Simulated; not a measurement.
# Ga2SSe monolayer in a perpendicular field, part 2 of 3

Aim: how the Ga2SSe monolayer screens a field along its normal, and what the field does to its bands. A positive field points along +c.

Plane-wave DFT, RPBE-D3(BJ), built-in PAW.

So far, gap on the k-mesh (eV): step 2 (relaxation) 1.99.

## Step 3: Single point, field 0

A sawtooth potential applies the field, turning back in the middle of the vacuum. With the dipole correction the typed value is the field outside the slab. The induced dipole is small, so the SCF threshold is tight.

The cell differs from the one that the last finished run ended in (c 32.759 → 22.773 Å).

File input.yaml:

```yaml
crystal:
  lattice:
    - [3.5088393937, 0.0, 0.0]
    - [-1.7544196969, 3.0387440528, 0.0]
    - [0.0, 0.0, 22.7725932242]
  atoms:
    - { symbol: Se, position: [0.3333333333, 0.6666666667, 0.3952119072] }
    - { symbol: Ga, position: [0.0, 0.0, 0.4511714395] }
    - { symbol: Ga, position: [0.0, 0.0, 0.5559682955] }
    - { symbol: S, position: [0.3333333333, 0.6666666667, 0.6047880928] }
kpoints:
  mp_grid: { grid: [18, 18, 1] }
  band_path:
    path: [[0, 0, 0], [0.5, 0, 0], [0.33333333, 0.33333333, 0], [0, 0, 0]]
    npoints: 16
hamiltonian:
  xc: rpbe
  dispersion: d3bj
scf:
  occupations: { method: fermi_dirac, width: 0.02585 }
  convergence: { dr2_threshold: 1.0e-10 }
efield:
  axis: 3
  dipole_correction: true
  ramp_position: 0.97
  ramp_width: 0.06
  amplitude: 0
output:
  dos: { projected: true, e_range: [-6, 5] }
  bader: true
  write_potential: true
  write_density: true
  volumetric_format: npy
  elf: true
```

On the command line:

```sh
> dft run input.yaml --threads 4 --pin off --max-ram 6144MiB --backend cpu --events-out ev --progress --plain --runs-dir out
```

Numbers of over 12 decimals in the logs are rounded to 6 here.

Output:

```text
[...]
Crystal: 4 atoms, lattice volume = 242.812 Å³
Basis set: ecut = 420 eV, 4703 PW (Γ)
Bands: 29, of which v1, the nominal top of the filled ones, is band 24 counted from 1 (23 counted from 0)
Symmetry: 6 space group operations
[...]
k-points: 37 of 324 (time reversal used)
[...]
SCF iter   1: F=—  HF=-13964.814443 eV  |F-HF|=—  |Δ(HF+E_count)|=         —  Δρ=1.66e-3  dr2=5.34e-3  ethr=1.77e-3  p=-0.015 e·Å  D=-1.13e-2 V/Å  ΔV_dip=0.26 eV  dr2_dipole=1.10e-4  V_vac-E_F(+/−)=4.84/4.58 eV  ⟨swp⟩=8.1  Hψ=5600  notcnv=0
efield: sawtooth ramp at fractional position 0.9700 (set: `efield.ramp_position`, or a place that a band, a saddle search or an elastic batch's reference lends), width 0.0600; the density the first Hamiltonian is built on has a dipole p = -0.015 e·Å; the dipole correction subtracts the counter field D = -1.13e-2 V/Å, which shifts the + side's vacuum level by +0.26 eV against the − side's; the planar-averaged density in the ramp window peaks in size at 1.7e-5 e/Å³
[...]
SCF iter   2: F=—  HF=-13964.813447 eV  |F-HF|=—  |Δ(HF+E_count)|=   9.96e-4  Δρ=6.90e-4  dr2=1.61e-3  ethr=1.11e-5  p=-0.019 e·Å  D=-1.45e-2 V/Å  ΔV_dip=0.33 eV  dr2_dipole=2.05e-4  V_vac-E_F(+/−)=4.80/4.47 eV  ⟨swp⟩=2.2  Hψ=2364  notcnv=0  defer=37
[...]
SCF iter  11: F=-13964.813698 eV  HF=-13964.813698 eV  |F-HF|=3.27e-11  |Δ(HF+E_count)|=  2.96e-10  Δρ=8.80e-8  dr2=2.37e-11  ethr=1.00e-12  p=-0.016 e·Å  D=-1.20e-2 V/Å  ΔV_dip=0.27 eV  dr2_dipole=8.09e-14  V_vac-E_F(+/−)=4.62/4.35 eV  ⟨swp⟩=9.9  Hψ=3624  notcnv=0
SCF 1 converged in 11 iterations: F = -13964.813698 eV  dr2 = 2.37e-11
[...]
NSCF: frozen V_eff on 49 k-points
efield: sawtooth ramp at fractional position 0.9700 (kept from the solve that this one continues, or follows in the run), width 0.0600; the density the first Hamiltonian is built on has a dipole p = -0.016 e·Å; the dipole correction subtracts the counter field D = -1.20e-2 V/Å, which shifts the + side's vacuum level by +0.27 eV against the − side's; the planar-averaged density in the ramp window peaks in size at 9.8e-6 e/Å³
WARN: The output density's exchange-correlation potential varies sharply where the density is thin. Do not read a vacuum level from v_tot or v_xc, or from such a field of the output density. On a cell that repeats whose density bears no net charge and no dipole along the vacuum's axis use v_es (v_loc + v_h of the components); under efield.dipole_correction with no amplitude use v_es + v_field, which holds any externa [...]
SCF converged after 11 iterations
Free energy (F): -13964.813698 eV
[...]
Internal energy: -13964.813698 eV  (E = F + TS)
E sigma→0 (E₀):  -13964.813698 eV
Fermi energy:    0.061197 eV
Dipole field:    D = -0.012018 V/Å  (p = -0.016127 e·Å, saw-weighted, corrected)
Work function:   Φ+ = 4.6250 eV   Φ− = 4.3513 eV
Levels:          The Fermi level and band energies are counted from a zero that moves with the ramp; work functions are not
[...]
--- Band table (eV; the first three rows and the last of 37) ---
  k-point 0: bands = [... 20 lower, -2.1019, -1.7737, -0.9363, -0.9363, 1.8153, 3.0419, 4.0261, 4.2015, ... 1 higher]
  k-point 1: bands = [... 20 lower, -2.1549, -1.7504, -1.2519, -1.0046, 2.0083, 3.2633, 4.0034, 4.1830, ... 1 higher]
  k-point 2: bands = [... 20 lower, -2.3012, -2.0385, -1.6582, -1.1898, 2.3891, 3.3504, 3.9573, 4.3190, ... 1 higher]
  k-point 36: bands = [... 20 lower, -5.0365, -3.6783, -2.9712, -2.9361, 1.0570, 2.5590, 3.4326, 4.1193, ... 1 higher]
--- Bader charges: 4 sites ---
  site symbol  charge [e]  shift [e]
     0     Se     -0.6864     0.0021
     1     Ga      0.6759     0.0021
     2     Ga      0.8536     0.0036
     3      S     -0.8430     0.0036
  estimated error of the sums over rays = 3.1e-4 e
```

Wall time 49 s (4 threads of Arm Neoverse N1, shared host); peak memory 0.68 GiB.

The column dr2 measures how far the density is from self-consistency, as an energy; F and HF (Harris–Foulkes) agree once it is small.

This step gave:

* dipole along the normal: -0.01613 e·Å
* gap along the path: 1.993 eV
* smallest direct gap along the path: 2.752 eV
* step between the vacuum levels: 0.2737 eV
* ionisation energy, upper face: 5.622 eV
* electron affinity, upper face: 3.629 eV
* ionisation energy, lower face: 5.349 eV
* gap, the smaller of path and mesh: 1.993 eV

Running mean over a fixed 2.7 Å (it still follows the layers) of the planar mean; the ramp of the sawtooth is left out. Electron's electrostatic potential energy less the Fermi level against z:

| z (Å) | electron's electrostatic potential energy less the Fermi level (eV) |
| --- | --- |
| 3.0 | 4.35 |
| 3.5 | 4.35 |
| 4.0 | 4.35 |
| 4.5 | 4.35 |
| 5.0 | 4.35 |
| 5.5 | 4.34 |
| 6.0 | 4.30 |
| 6.5 | 4.15 |
| 7.0 | 3.46 |
| 7.5 | 2.00 |
| 8.0 | 0.206 |
| 8.5 | -1.94 |
| 9.0 | -3.90 |
| 9.5 | -5.25 |
| 10.0 | -5.02 |
| 10.5 | -4.09 |
| 11.0 | -3.51 |
| 11.5 | -3.36 |
| 12.0 | -3.82 |
| 12.5 | -4.89 |
| 13.0 | -5.97 |
| 13.5 | -5.49 |
| 14.0 | -3.75 |
| 14.5 | -1.55 |
| 15.0 | 0.976 |
| 15.5 | 3.13 |
| 16.0 | 4.28 |
| 16.5 | 4.55 |
| 17.0 | 4.61 |
| 17.5 | 4.62 |
| 18.0 | 4.62 |
| 18.5 | 4.62 |
| 19.0 | 4.62 |
| 19.5 | 4.62 |

The density of states has structure finer than the step of the table below, so its rows give means over 0.25 eV, whole bins alone (the curve runs from -6 to 2.99 eV). Peaks (eV: height): -5.040: 6.90, -3.770: 7.55, -3.630: 5.81, -3.380: 5.24, -3.130: 5.95, -1.700: 8.87, 2.460: 5.03.

Table of density of states by energy, zero at the Fermi level of the run, which the smearing sets inside the gap; means over each step:

| energy (eV) | density of states (states/eV a cell) |
| --- | --- |
| -5.75 | 0.464 |
| -5.50 | 0.808 |
| -5.25 | 1.01 |
| -5.00 | 4.01 |
| -4.75 | 2.72 |
| -4.50 | 1.39 |
| -4.25 | 1.53 |
| -4.00 | 2.34 |
| -3.75 | 4.21 |
| -3.50 | 3.89 |
| -3.25 | 3.22 |
| -3.00 | 2.90 |
| -2.75 | 3.56 |
| -2.50 | 2.62 |
| -2.25 | 2.11 |
| -2.00 | 1.77 |
| -1.75 | 3.08 |
| -1.50 | 0.672 |
| -1.25 | 0.435 |
| -1.00 | 0.146 |
| -0.75 | 0 |
| -0.50 | 0 |
| -0.25 | 0 |
| 0.00 | 0 |
| 0.25 | 0 |
| 0.50 | 0 |
| 0.75 | 0 |
| 1.00 | 0.216 |
| 1.25 | 1.89 |
| 1.50 | 2.17 |
| 1.75 | 1.76 |
| 2.00 | 1.87 |
| 2.25 | 2.19 |
| 2.50 | 2.96 |
| 2.75 | 1.46 |

Projected DOS per atom over height of the atomic layer and energy from the Fermi level. Layers: Se Ga Ga S from below.

Ten even steps from '_' (0.00 states/eV) to '@' (1.67 states/eV), each cell a mean:
```
..::::..
::==++::
..----..
::----::
....::..
________
________
________
________
________
::______
**::..--
++....::
##--..==
##--::**
**....@@
##::::@@
::....++
::....--
++----##
..__..::
______..
```
Columns: height of the atomic layer (Å) from 9 to 13.8 (not evenly spaced); rows upwards: energy from the Fermi level (eV) from -5.96 to 2.95.

The electronic bands at the labelled points (eV, zero at the Fermi level of the run, which the smearing sets inside the gap):

| point | band 21 | band 22 | band 23 | band 24 | band 25 | band 26 | band 27 | band 28 |
| --- | --- | --- | --- | --- | --- | --- | --- | --- |
| Γ | -2.16 | -1.83 | -1.00 | -1.00 | 1.75 | 2.98 | 3.96 | 4.14 |
| halfway | -3.79 | -2.92 | -1.93 | -1.73 | 1.85 | 2.58 | 4.10 | 4.41 |
| M | -3.51 | -3.37 | -2.89 | -2.61 | 1.13 | 1.53 | 3.05 | 3.43 |
| halfway | -4.27 | -3.86 | -3.13 | -2.85 | 1.41 | 2.13 | 3.53 | 4.11 |
| K | -5.10 | -3.74 | -3.03 | -3.00 | 1.00 | 2.50 | 3.37 | 4.06 |
| halfway | -3.72 | -3.64 | -2.82 | -1.75 | 2.36 | 2.99 | 3.54 | 4.66 |
| Γ | -2.16 | -1.83 | -1.00 | -1.00 | 1.75 | 2.98 | 3.96 | 4.14 |

Electrostatic potential energy in the ca plane at fractional y = 0.667, with atoms of Se and S within 0.2 Å of it. With pseudopotentials it is smooth inside the atoms' cores, unlike the true potential.

Ten even steps from '0' (-26 eV) to '9' (5 eV), each cell a mean:
```
99999999999999999999887667888766789999999999
99999999999999999999987667888666789999999999
99999999999999999998877777888777788999999999
99999999999999999974336788898887644799999999
99999999999999999842322689999985000279999999
99999999999999999724651589999983000069999999
99999999999999999733541689999984000169999999
99999999999999999852214788999886301589999999
99999999999999999987667778888877777899999999
```
Columns run along c (16.0 Å, from fractional 0.07 to 0.77 of the cell; values clipped at the 3rd and 97th percentile), rows up along a (3.5 Å). Atoms in or near the plane, at fractional coordinates: Se at (0.40, 0.33), S at (0.60, 0.33).

Valence density in the ca plane at fractional y = 0.667, with atoms of Se and S within 0.2 Å of it. It is the smooth field of the valence electrons, not physical close to the nuclei.

Ten steps, logarithmic in the rise over the least value, from '0' (0 e/Å³) to '9' (33 e/Å³), each cell a mean:
```
00000000000000000000011110000011100000000000
00000000000000000000001111000111100000000000
00000000000000000000111110000011111000000000
00000000000000000012222100000011222100000000
00000000000000000124653100000012333210000000
00000000000000000137984110000012212320000000
00000000000000000136873110000012322310000000
00000000000000000013432100000012232210000000
00000000000000000001111100000011111100000000
```
Columns run along c (16.0 Å, from fractional 0.07 to 0.77 of the cell), rows up along a (3.5 Å). Atoms in or near the plane, at fractional coordinates: Se at (0.40, 0.33), S at (0.60, 0.33).

ELF in the ca plane at fractional y = 0.667, with atoms of Se and S within 0.2 Å of it. It is the smooth field of the valence electrons, not physical close to the nuclei.

Values, 5 rows by 16 columns, each cell a mean:
```
0.00 0.00 0.00 0.00 0.00 0.01 0.09 0.26 0.25 0.39 0.37 0.23 0.20 0.05 0.01 0.00
0.00 0.00 0.00 0.00 0.01 0.11 0.44 0.59 0.41 0.31 0.29 0.43 0.58 0.34 0.05 0.00
0.00 0.00 0.00 0.00 0.04 0.43 0.83 0.60 0.61 0.13 0.16 0.69 0.67 0.82 0.28 0.02
0.00 0.00 0.00 0.00 0.05 0.49 0.85 0.42 0.59 0.11 0.15 0.65 0.48 0.86 0.34 0.02
0.00 0.00 0.00 0.00 0.02 0.24 0.68 0.74 0.54 0.23 0.22 0.61 0.78 0.59 0.13 0.01
```
Columns run along c (16.0 Å, from fractional 0.07 to 0.77 of the cell), rows up along a (3.5 Å). Atoms in or near the plane, at fractional coordinates: Se at (0.40, 0.33), S at (0.60, 0.33).

The gap is 1.99 eV, with the valence edge 5.62 eV and the conduction edge 3.63 eV under the upper vacuum level.

## Step 4: Atoms held, field 0.1 V/Å

input.yaml, as its differences from that of step 3:

```diff
@@ -26,6 +26,4 @@
   ramp_width: 0.06
-  amplitude: 0
+  amplitude: 0.1
 output:
-  dos: { projected: true, e_range: [-6, 5] }
-  bader: true
   write_potential: true
@@ -33,2 +31 @@
   volumetric_format: npy
-  elf: true
```

Output:

```text
[...]
Crystal: 4 atoms, lattice volume = 242.812 Å³
Basis set: ecut = 420 eV, 4703 PW (Γ)
Bands: 29, of which v1, the nominal top of the filled ones, is band 24 counted from 1 (23 counted from 0)
Symmetry: 6 space group operations
[...]
k-points: 37 of 324 (time reversal used)
[...]
k-point 0: bands = [... 20 lower, -2.0872, -1.7786, -0.9611, -0.9611, 1.8113, 3.0154, 3.7664, 4.3312, ... 1 higher]
  k-point 1: bands = [... 20 lower, -2.1403, -1.7568, -1.2756, -1.0293, 2.0036, 3.2296, 3.8149, 4.1456, ... 1 higher]
  k-point 2: bands = [... 20 lower, -2.2867, -2.0645, -1.6631, -1.2144, 2.3819, 3.3344, 3.8275, 4.2242, ... 1 higher]
  k-point 36: bands = [... 20 lower, -5.0546, -3.6749, -2.9771, -2.9492, 1.0496, 2.5517, 3.4246, 4.1142, ... 1 higher]
[key lines of the parts left out:]
SCF converged after 14 iterations
Free energy (F): -13964.814035 eV
Fermi energy:    0.045179 eV
Dipole field:    D = 0.017057 V/Å  (p = 0.022889 e·Å, saw-weighted, corrected)
```

The job ended after 32 s (4 threads; peak memory 0.66 GiB; 98 s of CPU time).

The dipole is 0.0229 e·Å, 0.0390 e·Å from its value without field, and the gap 2.011 eV.

## Step 5: Atoms held, field -0.1 V/Å

input.yaml, as its differences from that of step 4:

```diff
@@ -26,3 +26,3 @@
   ramp_width: 0.06
-  amplitude: 0.1
+  amplitude: -0.1
 output:
```

Output:

```text
[...]
Crystal: 4 atoms, lattice volume = 242.812 Å³
Basis set: ecut = 420 eV, 4703 PW (Γ)
Bands: 29, of which v1, the nominal top of the filled ones, is band 24 counted from 1 (23 counted from 0)
Symmetry: 6 space group operations
[...]
k-points: 37 of 324 (time reversal used)
[...]
k-point 0: bands = [... 20 lower, -2.1174, -1.7697, -0.9124, -0.9124, 1.8157, 3.0626, 3.9394, 4.2583, ... 1 higher]
  k-point 1: bands = [... 20 lower, -2.1704, -1.7451, -1.2289, -0.9808, 2.0090, 3.2868, 3.9443, 4.1575, ... 1 higher]
  k-point 2: bands = [... 20 lower, -2.3166, -2.0134, -1.6542, -1.1661, 2.3913, 3.3581, 3.9840, 4.2081, ... 1 higher]
  k-point 36: bands = [... 20 lower, -5.0186, -3.6839, -2.9661, -2.9226, 1.0633, 2.5651, 3.4394, 4.1232, ... 1 higher]
[key lines of the parts left out:]
SCF converged after 14 iterations
Free energy (F): -13964.817260 eV
Fermi energy:    0.076232 eV
Dipole field:    D = -0.041081 V/Å  (p = -0.055125 e·Å, saw-weighted, corrected)
```

Elapsed: 32 s, on 4 threads; peak memory 0.66 GiB.

The dipole is -0.0551 e·Å, -0.0390 e·Å from its value without field, and the gap 1.976 eV.

## Step 6: Single point, field 0.2 V/Å

input.yaml, as its differences from that of step 5:

```diff
@@ -26,3 +26,3 @@
   ramp_width: 0.06
-  amplitude: -0.1
+  amplitude: 0.2
 output:
```

Output:

```text
[...]
Crystal: 4 atoms, lattice volume = 242.812 Å³
Basis set: ecut = 420 eV, 4703 PW (Γ)
Bands: 29, of which v1, the nominal top of the filled ones, is band 24 counted from 1 (23 counted from 0)
Symmetry: 6 space group operations
[...]
k-points: 37 of 324 (time reversal used)
[...]
k-point 0: bands = [... 20 lower, -2.0735, -1.7845, -0.9867, -0.9867, 1.8031, 2.9751, 3.4712, 4.3295, ... 1 higher]
  k-point 1: bands = [... 20 lower, -2.1266, -1.7643, -1.3001, -1.0549, 1.9941, 3.1671, 3.5560, 4.1256, ... 1 higher]
  k-point 2: bands = [... 20 lower, -2.2732, -2.0914, -1.6688, -1.2399, 2.3683, 3.2990, 3.6110, 4.1360, ... 1 higher]
  k-point 36: bands = [... 20 lower, -5.0729, -3.6739, -2.9840, -2.9616, 1.0411, 2.5433, 3.4155, 4.1081, ... 1 higher]
[key lines of the parts left out:]
SCF converged after 14 iterations
Free energy (F): -13964.818276 eV
Fermi energy:    0.028182 eV
Dipole field:    D = 0.046153 V/Å  (p = 0.061931 e·Å, saw-weighted, corrected)
```

It took 33 s on 4 threads; peak memory 0.66 GiB; 1.7 min of CPU time.

The dipole is 0.0619 e·Å, 0.0781 e·Å from its value without field, and the gap 2.028 eV.

## Step 7: Atoms held, field -0.2 V/Å

input.yaml, as its differences from that of step 6:

```diff
@@ -26,3 +26,3 @@
   ramp_width: 0.06
-  amplitude: 0.2
+  amplitude: -0.2
 output:
```

Output:

```text
[...]
Crystal: 4 atoms, lattice volume = 242.812 Å³
Basis set: ecut = 420 eV, 4703 PW (Γ)
Bands: 29, of which v1, the nominal top of the filled ones, is band 24 counted from 1 (23 counted from 0)
Symmetry: 6 space group operations
[...]
k-points: 37 of 324 (time reversal used)
[...]
k-point 0: bands = [... 20 lower, -2.1338, -1.7666, -0.8894, -0.8894, 1.8127, 3.0797, 3.6376, 4.3290, ... 1 higher]
  k-point 1: bands = [... 20 lower, -2.1868, -1.7407, -1.2067, -0.9578, 2.0059, 3.3036, 3.6779, 4.1350, ... 1 higher]
  k-point 2: bands = [... 20 lower, -2.3329, -1.9891, -1.6511, -1.1432, 2.3890, 3.3564, 3.8216, 4.1192, ... 1 higher]
  k-point 36: bands = [... 20 lower, -5.0010, -3.6916, -2.9619, -2.9087, 1.0685, 2.5701, 3.4451, 4.1260, ... 1 higher]
[key lines of the parts left out:]
SCF converged after 15 iterations
Free energy (F): -13964.824723 eV
Fermi energy:    0.090292 eV
Dipole field:    D = -0.070146 V/Å  (p = -0.094126 e·Å, saw-weighted, corrected)
```

Elapsed: 31 s, on 4 threads; peak memory 0.65 GiB.

The dipole is -0.0941 e·Å, -0.0780 e·Å from its value without field, and the gap 1.958 eV.

## Step 8: Single point, field 0.35 V/Å

input.yaml, as its differences from that of step 7:

```diff
@@ -26,4 +26,6 @@
   ramp_width: 0.06
-  amplitude: -0.2
+  amplitude: 0.35
 output:
+  dos: { projected: true, e_range: [-6, 5] }
+  bader: true
   write_potential: true
@@ -31 +33,2 @@
   volumetric_format: npy
+  elf: true
```

Output:

```text
[...]
Crystal: 4 atoms, lattice volume = 242.812 Å³
Basis set: ecut = 420 eV, 4703 PW (Γ)
Bands: 29, of which v1, the nominal top of the filled ones, is band 24 counted from 1 (23 counted from 0)
Symmetry: 6 space group operations
[...]
k-points: 37 of 324 (time reversal used)
[...]
k-point 2: bands = [... 20 lower, -2.2546, -2.1334, -1.6791, -1.2797, 2.3266, 3.0334, 3.3701, 3.9533, ... 1 higher]
  k-point 36: bands = [... 20 lower, -5.1003, -3.6769, -2.9959, -2.9792, 1.0264, 2.5286, 3.3996, 4.0968, ... 1 higher]
--- Bader charges: 4 sites ---
  site symbol  charge [e]  shift [e]
     0     Se     -0.7053     0.0021
     1     Ga      0.6714     0.0021
     2     Ga      0.8599     0.0036
     3      S     -0.8260     0.0036
  estimated error of the sums over rays = 4.3e-4 e
[key lines of the parts left out:]
SCF converged after 15 iterations
Free energy (F): -13964.831961 eV
Fermi energy:    0.000831 eV
Dipole field:    D = 0.089852 V/Å  (p = 0.120569 e·Å, saw-weighted, corrected)
```

The job ended after 50 s (4 threads; peak memory 0.67 GiB; 2.8 min of CPU time).

The dipole is 0.121 e·Å, 0.137 e·Å from its value without field, and the gap 2.053 eV.

[end of part 2 of 3]

[Logs are printed without paths, hosts, clocks, repeated set-up lines and the standing remarks that a program may print on its own settings, such as how far it seeks lower states.]

[Hosts, paths, dates, database ids (printed as entryN), source tags and the programs' standing remarks are cut or masked in the printed files.]

[Maps of the electrostatic potential energy from the program leave out the sawtooth potential of an applied field or a dipole correction, so their vacuum need not be flat; planar profiles and work functions include it.]

[The density of states shown here was stored with 400 of the rows of the run's finer table, so its peaks can read low, often by over a quarter, or be missed, and its means over a window can be off by a tenth or more.]
